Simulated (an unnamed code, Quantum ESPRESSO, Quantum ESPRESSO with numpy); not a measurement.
# Quantum ESPRESSO and the unnamed code on the carriers of CdF2 (invented, CdI2 type), part 2 of 4

Wanted: the same band-edge quantities of CdF2 (invented, CdI2 type) from two programs at one cell.

Quantum ESPRESSO 7.5 and the unnamed code; DFT PBE, scalar-relativistic, plane waves, GBRV ultrasoft pseudopotentials (the session's first sound run).

So far. Step 2 (Ground state, Quantum ESPRESSO): At this level the gap is 3.25 eV on the k-mesh of the self-consistent run, which can miss the band edges.

## Step 3: Bands over the whole zone, Quantum ESPRESSO

A mesh of 18×18×10 points at fixed density shows where the extrema lie and feeds the interpolation.

The input, nscf.in:

```
&control
  verbosity = 'high'
   calculation = 'nscf'
   prefix = 'x'
   outdir = './tmp'
   pseudo_dir = './pseudo'
/
&system
  nbnd = 22
   ibrav = 0
   nat = 3
   ntyp = 2
   ecutwfc = 45.0
   ecutrho = 270.0
   occupations = 'fixed'
/
&electrons
  diago_full_acc = .true.
  diago_thr_init = 1.0d-9
   conv_thr = 1.0d-12
   mixing_beta = 0.7
   electron_maxstep = 100
/
ATOMIC_SPECIES
 Cd    112.4140  Cd.upf
 F      18.9984  F.upf
CELL_PARAMETERS angstrom
     3.546731474    0.000000000    0.000000000
    -1.773365737    3.071559557    0.000000000
     0.000000000    0.000000000    4.636120192
ATOMIC_POSITIONS crystal
 Cd     0.000000000   0.000000000   0.000000000
 F      0.333333333   0.666666667   0.216182014
 F      0.666666667   0.333333333   0.783817986
K_POINTS automatic
 18 18 10 0 0 0
```

Started as:

```console
> OMP_NUM_THREADS=1 mpirun -n 4 pw.x -nk 4 -in nscf.in > nscf.out
```

Log:

```text
[banner, memory and clock lines left out]
Program PWSCF v.7.5

     Atomic positions and unit cell read from directory:
     ./tmp/x.save/

     Message from routine setup:
     using ibrav=0 with symmetry is DISCOURAGED, use correct ibrav instead

     G-vector sticks info

     bravais-lattice index     =            0
     lattice parameter (alat)  =       6.7024  a.u.
     unit-cell volume          =     340.8306 (a.u.)^3
     number of atoms/cell      =            3
     number of atomic types    =            2
     number of electrons       =        26.00
     number of Kohn-Sham states=           22
     kinetic-energy cutoff     =      45.0000  Ry
     charge density cutoff     =     270.0000  Ry
     Exchange-correlation=  SLA  PW   PBX  PBC
                           (   1   4   3   4   0   0   0)

     celldm(1)=   6.702351  celldm(2)=   0.000000  celldm(3)=   0.000000
     celldm(4)=   0.000000  celldm(5)=   0.000000  celldm(6)=   0.000000

     crystal axes: (cart. coord. in units of alat)
               a(1) = (   1.000000   0.000000   0.000000 )
               a(2) = (  -0.500000   0.866025   0.000000 )
               a(3) = (   0.000000   0.000000   1.307153 )

     reciprocal axes: (cart. coord. in units 2 pi/alat)
               b(1) = (  1.000000  0.577350 -0.000000 )
               b(2) = (  0.000000  1.154701  0.000000 )
               b(3) = (  0.000000 -0.000000  0.765021 )

     PseudoPot. # 1 for Cd read from file:
     ./pseudo/Cd.upf
     Pseudo is Ultrasoft + core correction, Zval = 12.0
     Using radial grid of  889 points,  6 beta functions with:
                l(1) =   0
                l(2) =   0
                l(3) =   1
                l(4) =   1
                l(5) =   2
                l(6) =   2
     Q(r) pseudized with  6 coefficients,  rinner =    1.000   1.000   1.000
                                                       1.000   1.000

     PseudoPot. # 2 for F  read from file:
     ./pseudo/F.upf
     Pseudo is Ultrasoft, Zval =  7.0
     Using radial grid of  799 points,  4 beta functions with:
                l(1) =   0
                l(2) =   0
                l(3) =   1
                l(4) =   1
     Q(r) pseudized with  8 coefficients,  rinner =    0.950   0.950   0.950

     atomic species   valence    mass     pseudopotential
     Cd               12.00   112.41400     Cd( 1.00)
     F                 7.00    18.99840     F ( 1.00)

     12 Sym. Ops., with inversion, found

   Cartesian axes

     site n.     atom                  positions (alat units)
         1        Cd     tau(   1) = (   0.0000000   0.0000000   0.0000000  )
         2        F      tau(   2) = (  -0.0000000   0.5773503   0.2825829  )
         3        F      tau(   3) = (   0.5000000   0.2886751   1.0245699  )

   Crystallographic axes

     site n.     atom                  positions (cryst. coord.)
         1        Cd     tau(   1) = (  0.0000000  0.0000000  0.0000000  )
         2        F      tau(   2) = (  0.3333333  0.6666667  0.2161820  )
         3        F      tau(   3) = (  0.6666667  0.3333333  0.7838180  )

     number of k points=   330
                       cart. coord. in units 2pi/alat
        k(    1) = (   0.0000000   0.0000000   0.0000000), wk =   0.0006173
        k(    2) = (   0.0000000   0.0000000   0.0765021), wk =   0.0012346
        k(    3) = (   0.0000000   0.0000000   0.1530043), wk =   0.0012346
        k(    4) = (   0.0000000   0.0000000   0.2295064), wk =   0.0012346
        k(    5) = (   0.0000000   0.0000000   0.3060086), wk =   0.0012346
        k(    6) = (   0.0000000   0.0000000  -0.3825107), wk =   0.0006173
        [...]

                       cryst. coord.
        k(    1) = (   0.0000000   0.0000000   0.0000000), wk =   0.0006173
        k(    2) = (   0.0000000   0.0000000   0.1000000), wk =   0.0012346
        k(    3) = (   0.0000000   0.0000000   0.2000000), wk =   0.0012346
        k(    4) = (   0.0000000   0.0000000   0.3000000), wk =   0.0012346
        k(    5) = (   0.0000000   0.0000000   0.4000000), wk =   0.0012346
        k(    6) = (   0.0000000   0.0000000  -0.5000000), wk =   0.0006173
        [...]

     Dense  grid:    25539 G-vectors     FFT dimensions: (  36,  36,  45)

     Smooth grid:    13867 G-vectors     FFT dimensions: (  30,  30,  40)

     The potential is recalculated from file :
     ./tmp/x.save/charge-density

     negative rho (up, down):  2.247E-02 0.000E+00
     Starting wfcs are   17 randomized atomic wfcs +    5 random wfcs

     Band Structure Calculation
     Davidson diagonalization with overlap

     Computing kpt #:     1  of    83 on this pool

     Computing kpt #:     2  of    83 on this pool

     Computing kpt #:     3  of    83 on this pool

     Computing kpt #:     4  of    83 on this pool

     Computing kpt #:     5  of    83 on this pool

     Computing kpt #:     6  of    83 on this pool

     Computing kpt #:     7  of    83 on this pool

     Computing kpt #:     8  of    83 on this pool

     Computing kpt #:     9  of    83 on this pool

     Computing kpt #:    10  of    83 on this pool

     Computing kpt #:    11  of    83 on this pool

     Computing kpt #:    12  of    83 on this pool

     Computing kpt #:    13  of    83 on this pool

     Computing kpt #:    14  of    83 on this pool

     Computing kpt #:    15  of    83 on this pool

     Computing kpt #:    16  of    83 on this pool

[...]
Computing kpt #:    76  of    83 on this pool

     Computing kpt #:    77  of    83 on this pool

     Computing kpt #:    78  of    83 on this pool

     Computing kpt #:    79  of    83 on this pool

     Computing kpt #:    80  of    83 on this pool

     Computing kpt #:    81  of    83 on this pool

     Computing kpt #:    82  of    83 on this pool

     Computing kpt #:    83  of    83 on this pool

     ethr =  1.00E-09,  avg # of iterations = 36.5

     End of band structure calculation

          k = 0.0000 0.0000 0.0000 (  1729 PWs)   bands (ev):

   -18.5715 -18.0641  -3.7800  -3.7800  -3.4345  -2.8040  -2.8040   0.0144
     0.4950   0.4950   1.1298   1.6199   1.6199   4.9344  10.8067  14.5291
    16.5025  16.5025  21.1097  21.5426  22.1369  22.1369

          k = 0.0000 0.0000 0.0765 (  1729 PWs)   bands (ev):

   -18.5664 -18.0695  -3.7794  -3.7794  -3.4240  -2.8046  -2.8046   0.0196
     0.4898   0.4898   1.0691   1.6258   1.6258   5.0405  10.5755  14.8096
    16.5174  16.5174  21.0455  21.7079  21.9883  21.9883

          k = 0.0000 0.0000 0.1530 (  1723 PWs)   bands (ev):

   -18.5524 -18.0843  -3.7778  -3.7778  -3.3962  -2.8060  -2.8060   0.0362
     0.4762   0.4762   0.9145   1.6410   1.6410   5.3277  10.0346  15.5018
    16.5578  16.5578  20.9879  21.6516  21.6516  22.0282

          k = 0.0000 0.0000 0.2295 (  1723 PWs)   bands (ev):

   -18.5338 -18.1038  -3.7758  -3.7758  -3.3608  -2.8077  -2.8077   0.0666
     0.4598   0.4598   0.7257   1.6594   1.6594   5.7194   9.4119  16.3802
    16.6110  16.6110  20.9943  21.2994  21.2994  22.3323

     [... levels at further points cut ...]
          k =-0.2778 0.5453-0.3060 (  1733 PWs)   bands (ev):

   -18.2573 -18.2366  -3.2861  -3.2269  -2.8987  -2.8487  -2.7621  -1.1765
    -0.3050  -0.1730   0.1684   1.4411   1.5235   9.4564  11.7421  12.7051
    13.6599  15.4573  16.2433  21.1019  22.6140  23.4089

     highest occupied, lowest unoccupied level (ev):     1.6794    4.9344

     XML data file, pseudopotentials, collected wavefunctions
```

The job ended (4 MPI ranks of Arm Neoverse V2, shared host).

This step gave:

| Quantity | Value |
| --- | --- |
| gap on the band mesh | 3.255 eV |

## Step 4: Effective masses, Quantum ESPRESSO

Central differences along 13 directions give the curvature at each extremum. Two step lengths are used, which the caption names.

bands.in, as its differences from nscf.in of step 3:

```diff
@@ -2,3 +2,3 @@
   verbosity = 'high'
-   calculation = 'nscf'
+   calculation = 'bands'
    prefix = 'x'
@@ -34,3 +34,12 @@
  F      0.666666667   0.333333333   0.783817986
-K_POINTS automatic
- 18 18 10 0 0 0
+K_POINTS crystal
+ 159
+   0.000000000  0.000000000  0.000000000 1
+   0.004515839 -0.002257919  0.000000000 1
+   0.000000000  0.003910831  0.000000000 1
+   0.000000000  0.000000000  0.005902892 1
+   0.003193180  0.001168785  0.000000000 1
+   0.003193180 -0.004361965  0.000000000 1
+   0.003193180 -0.001596590  0.004173975 1
+   0.003193180 -0.001596590 -0.004173975 1
+      [... 151 more points cut here ...]
```

Started as:

```console
> OMP_NUM_THREADS=1 mpirun -n 4 pw.x -nk 4 -in bands.in > bands.out
```

Log:

```text
[banner, memory and clock lines left out]
Program PWSCF v.7.5

     Atomic positions and unit cell read from directory:
     ./tmp/x.save/

     Message from routine setup:
     using ibrav=0 with symmetry is DISCOURAGED, use correct ibrav instead

     G-vector sticks info

     bravais-lattice index     =            0
     lattice parameter (alat)  =       6.7024  a.u.
     unit-cell volume          =     340.8306 (a.u.)^3
     number of atoms/cell      =            3
     number of atomic types    =            2
     number of electrons       =        26.00
     number of Kohn-Sham states=           22
     kinetic-energy cutoff     =      45.0000  Ry
     charge density cutoff     =     270.0000  Ry
     Exchange-correlation=  SLA  PW   PBX  PBC
                           (   1   4   3   4   0   0   0)

     celldm(1)=   6.702351  celldm(2)=   0.000000  celldm(3)=   0.000000
     celldm(4)=   0.000000  celldm(5)=   0.000000  celldm(6)=   0.000000

     crystal axes: (cart. coord. in units of alat)
               a(1) = (   1.000000   0.000000   0.000000 )
               a(2) = (  -0.500000   0.866025   0.000000 )
               a(3) = (   0.000000   0.000000   1.307153 )

     reciprocal axes: (cart. coord. in units 2 pi/alat)
               b(1) = (  1.000000  0.577350 -0.000000 )
               b(2) = (  0.000000  1.154701  0.000000 )
               b(3) = (  0.000000 -0.000000  0.765021 )

     PseudoPot. # 1 for Cd read from file:
     ./pseudo/Cd.upf
     Pseudo is Ultrasoft + core correction, Zval = 12.0
     Using radial grid of  889 points,  6 beta functions with:
                l(1) =   0
                l(2) =   0
                l(3) =   1
                l(4) =   1
                l(5) =   2
                l(6) =   2
     Q(r) pseudized with  6 coefficients,  rinner =    1.000   1.000   1.000
                                                       1.000   1.000

     PseudoPot. # 2 for F  read from file:
     ./pseudo/F.upf
     Pseudo is Ultrasoft, Zval =  7.0
     Using radial grid of  799 points,  4 beta functions with:
                l(1) =   0
                l(2) =   0
                l(3) =   1
                l(4) =   1
     Q(r) pseudized with  8 coefficients,  rinner =    0.950   0.950   0.950

     atomic species   valence    mass     pseudopotential
     Cd               12.00   112.41400     Cd( 1.00)
     F                 7.00    18.99840     F ( 1.00)

     12 Sym. Ops., with inversion, found

   Cartesian axes

     site n.     atom                  positions (alat units)
         1        Cd     tau(   1) = (   0.0000000   0.0000000   0.0000000  )
         2        F      tau(   2) = (  -0.0000000   0.5773503   0.2825829  )
         3        F      tau(   3) = (   0.5000000   0.2886751   1.0245699  )

   Crystallographic axes

     site n.     atom                  positions (cryst. coord.)
         1        Cd     tau(   1) = (  0.0000000  0.0000000  0.0000000  )
         2        F      tau(   2) = (  0.3333333  0.6666667  0.2161820  )
         3        F      tau(   3) = (  0.6666667  0.3333333  0.7838180  )

     number of k points=   159
                       cart. coord. in units 2pi/alat
        k(    1) = (   0.0000000   0.0000000   0.0000000), wk =   0.0125786
        k(    2) = (   0.0045158   0.0000000   0.0000000), wk =   0.0125786
        k(    3) = (   0.0000000   0.0045158   0.0000000), wk =   0.0125786
        k(    4) = (   0.0000000   0.0000000   0.0045158), wk =   0.0125786
        k(    5) = (   0.0031932   0.0031932   0.0000000), wk =   0.0125786
        k(    6) = (   0.0031932  -0.0031932   0.0000000), wk =   0.0125786
        [...]

                       cryst. coord.
        k(    1) = (   0.0000000   0.0000000   0.0000000), wk =   0.0125786
        k(    2) = (   0.0045158  -0.0022579   0.0000000), wk =   0.0125786
        k(    3) = (   0.0000000   0.0039108   0.0000000), wk =   0.0125786
        k(    4) = (   0.0000000   0.0000000   0.0059029), wk =   0.0125786
        k(    5) = (   0.0031932   0.0011688   0.0000000), wk =   0.0125786
        k(    6) = (   0.0031932  -0.0043620   0.0000000), wk =   0.0125786
        [...]

     Dense  grid:    25539 G-vectors     FFT dimensions: (  36,  36,  45)

     Smooth grid:    13867 G-vectors     FFT dimensions: (  30,  30,  40)

     The potential is recalculated from file :
     ./tmp/x.save/charge-density

     negative rho (up, down):  2.247E-02 0.000E+00
     Starting wfcs are   17 randomized atomic wfcs +    5 random wfcs

     Band Structure Calculation
     Davidson diagonalization with overlap

     Computing kpt #:     1  of    40 on this pool

     Computing kpt #:     2  of    40 on this pool

     Computing kpt #:     3  of    40 on this pool

     Computing kpt #:     4  of    40 on this pool

     Computing kpt #:     5  of    40 on this pool

     Computing kpt #:     6  of    40 on this pool

     Computing kpt #:     7  of    40 on this pool

     Computing kpt #:     8  of    40 on this pool

     Computing kpt #:     9  of    40 on this pool

     Computing kpt #:    10  of    40 on this pool

     Computing kpt #:    11  of    40 on this pool

     Computing kpt #:    12  of    40 on this pool

     Computing kpt #:    13  of    40 on this pool

     Computing kpt #:    14  of    40 on this pool

     Computing kpt #:    15  of    40 on this pool

     Computing kpt #:    16  of    40 on this pool

[...]
Computing kpt #:    33  of    40 on this pool

     Computing kpt #:    34  of    40 on this pool

     Computing kpt #:    35  of    40 on this pool

     Computing kpt #:    36  of    40 on this pool

     Computing kpt #:    37  of    40 on this pool

     Computing kpt #:    38  of    40 on this pool

     Computing kpt #:    39  of    40 on this pool

     Computing kpt #:    40  of    40 on this pool

     ethr =  1.00E-09,  avg # of iterations = 36.3

     End of band structure calculation

          k = 0.0000 0.0000 0.0000 (  1729 PWs)   bands (ev):

   -18.5715 -18.0641  -3.7800  -3.7800  -3.4345  -2.8040  -2.8040   0.0144
     0.4950   0.4950   1.1298   1.6199   1.6199   4.9344  10.8067  14.5291
    16.5025  16.5025  21.1097  21.5426  22.1369  22.1369

          k = 0.0045 0.0000 0.0000 (  1729 PWs)   bands (ev):

   -18.5715 -18.0641  -3.7799  -3.7799  -3.4344  -2.8041  -2.8041   0.0142
     0.4949   0.4950   1.1298   1.6197   1.6198   4.9349  10.8071  14.5291
    16.5011  16.5026  21.1112  21.5338  22.1371  22.1460

          k = 0.0000 0.0045 0.0000 (  1729 PWs)   bands (ev):

   -18.5715 -18.0641  -3.7799  -3.7799  -3.4344  -2.8041  -2.8041   0.0142
     0.4949   0.4950   1.1298   1.6197   1.6198   4.9349  10.8071  14.5291
    16.5011  16.5026  21.1112  21.5338  22.1371  22.1460

          k = 0.0000 0.0000 0.0045 (  1729 PWs)   bands (ev):

   -18.5715 -18.0641  -3.7800  -3.7800  -3.4344  -2.8040  -2.8040   0.0144
     0.4950   0.4950   1.1296   1.6199   1.6199   4.9348  10.8058  14.5301
    16.5026  16.5026  21.1094  21.5433  22.1363  22.1363

     [... levels at further points cut ...]
          k = 0.0261-0.6034-0.0261 (  1735 PWs)   bands (ev):

   -18.2924 -18.2195  -3.4476  -3.4225  -2.8932  -2.6885  -2.6422  -0.9206
    -0.5059  -0.2896   0.4465   1.3572   1.6679   8.8144  10.7639  13.9919
    15.2614  16.1959  16.7716  17.6284  20.8666  24.2220

     XML data file, pseudopotentials, collected wavefunctions
```

Hardware: 4 MPI ranks.

This step gave:

```yaml
gap: 3.255 eV
least_direct_gap_at_the_extrema: 3.314 eV
```

Principal masses from central differences at 0.008 and 0.03 1/Å; none where several bands meet, where no mass tensor could be fitted or where the gap at the point is too small for a parabola; 0.04 and 0.08 1/Å away from Γ, extrapolated to zero step, since the plane-wave count jumps with k. Band extrema:

| band | point | k1 | k2 | k3 | valleys in the zone | degeneracy | E - E_VBM (eV) | direct gap there (eV) | m1 (m_e) | m2 (m_e) | m3 (m_e) | DOS mass of one valley (m_e) | conductivity mass (m_e) | non-parabolicity (1/eV) |
| --- | --- | --- | --- | --- | --- | --- | --- | --- | --- | --- | --- | --- | --- | --- |
| conduction | Γ | 0 | 0 | 0 | 1 | 1 | 3.255 | 3.314 | 0.471 | 0.471 | 0.642 | 0.522 | 0.517 | - |
| valence | A | 0 | 0 | -0.5 | 1 | 2 | 0 | 4.595 | - | - | - | - | - | - |
| valence | M | 0 | -0.5 | 0 | 3 | 1 | -0.0026 | 7.169 | 1.05 | 5.68 | 13.2 | 4.29 | 2.49 | - |

Cartesian directions of the cell. Directional masses, by row:

| band | point | branch from the edge | offset from the edge (eV) | m along 100 (m_e) | m along 010 (m_e) | m along 001 (m_e) | m along 110 (m_e) | m along 101 (m_e) | m along 011 (m_e) | m along 111 (m_e) |
| --- | --- | --- | --- | --- | --- | --- | --- | --- | --- | --- |
| conduction | Γ | 1 | 0 | 0.471 | 0.471 | 0.642 | 0.471 | 0.543 | 0.543 | 0.517 |
| valence | A | 1 | 0 | 4.44 | 4.44 | 12.4 | 4.44 | 7.3 | 13.8 | 4.47 |
| valence | A | 2 | 0 | 0.989 | 0.989 | 12.4 | 0.989 | 1.78 | 1.6 | 1.53 |
| valence | M | 1 | 0 | 1.05 | 8.52 | 7.43 | 1.87 | 1.84 | 13.1 | 2.72 |

The refined gap is 3.255 eV, within a few meV of the value on the ground-state mesh.

## Step 5: Transport from the interpolated bands, Quantum ESPRESSO

The bands are interpolated by star functions and summed on a fine mesh. With rigid bands and one relaxation time τ, the Seebeck coefficient is free of τ and the conductivities scale with it.

This step: DFT PBE, scalar-relativistic, plane waves, GBRV ultrasoft pseudopotentials (Quantum ESPRESSO with numpy post-processing).

Numbers from this step:

```
hole density-of-states mass at 300 K     : 18.1 m_e, all valleys
electron density-of-states mass at 300 K : 0.527 m_e, all valleys; rough where light
gap used                                 : 3.255 eV
```

Mean of the diagonal. Table of Seebeck coefficient by n-type doping:

| n-type doping (cm^-3) | 300 K (μV/K) | 600 K (μV/K) | 900 K (μV/K) |
| --- | --- | --- | --- |
| 1.0e17 | -609 | -699 | -753 |
| 1.0e18 | -411 | -501 | -554 |
| 3.0e18 | -318 | -407 | -460 |
| 1.0e19 | -220 | -305 | -357 |
| 3.0e19 | -139 | -216 | -266 |
| 1.0e20 | -71.9 | -129 | -172 |
| 3.0e20 | -36.3 | -70.8 | -102 |
| 1.0e21 | -17.2 | -33.9 | -50.5 |

Mean of the diagonal. Table of Seebeck coefficient by p-type doping:

| p-type doping (cm^-3) | 300 K (μV/K) | 600 K (μV/K) | 900 K (μV/K) |
| --- | --- | --- | --- |
| 1.0e17 | 1053 | 1128 | 1160 |
| 1.0e18 | 855 | 929 | 962 |
| 3.0e18 | 760 | 835 | 867 |
| 1.0e19 | 657 | 731 | 763 |
| 3.0e19 | 562 | 636 | 669 |
| 1.0e20 | 459 | 532 | 565 |
| 3.0e20 | 365 | 438 | 470 |
| 1.0e21 | 264 | 335 | 366 |

Settings: bands on 18×18×10 points, 1877 star functions (5 a point), sums on 90×90×60; no shift of the gap.

(Continued in part 3 of 4.)

[Launcher and loader lines and one remark on files are left out of these logs.]

[Logs are printed without paths, hosts, clocks, repeated set-up lines and the standing remarks that a program may print on its own settings, such as how far it seeks lower states.]

[Hosts, paths, dates, database ids (printed as entryN), source tags and the programs' standing remarks are cut or masked in the printed files.]
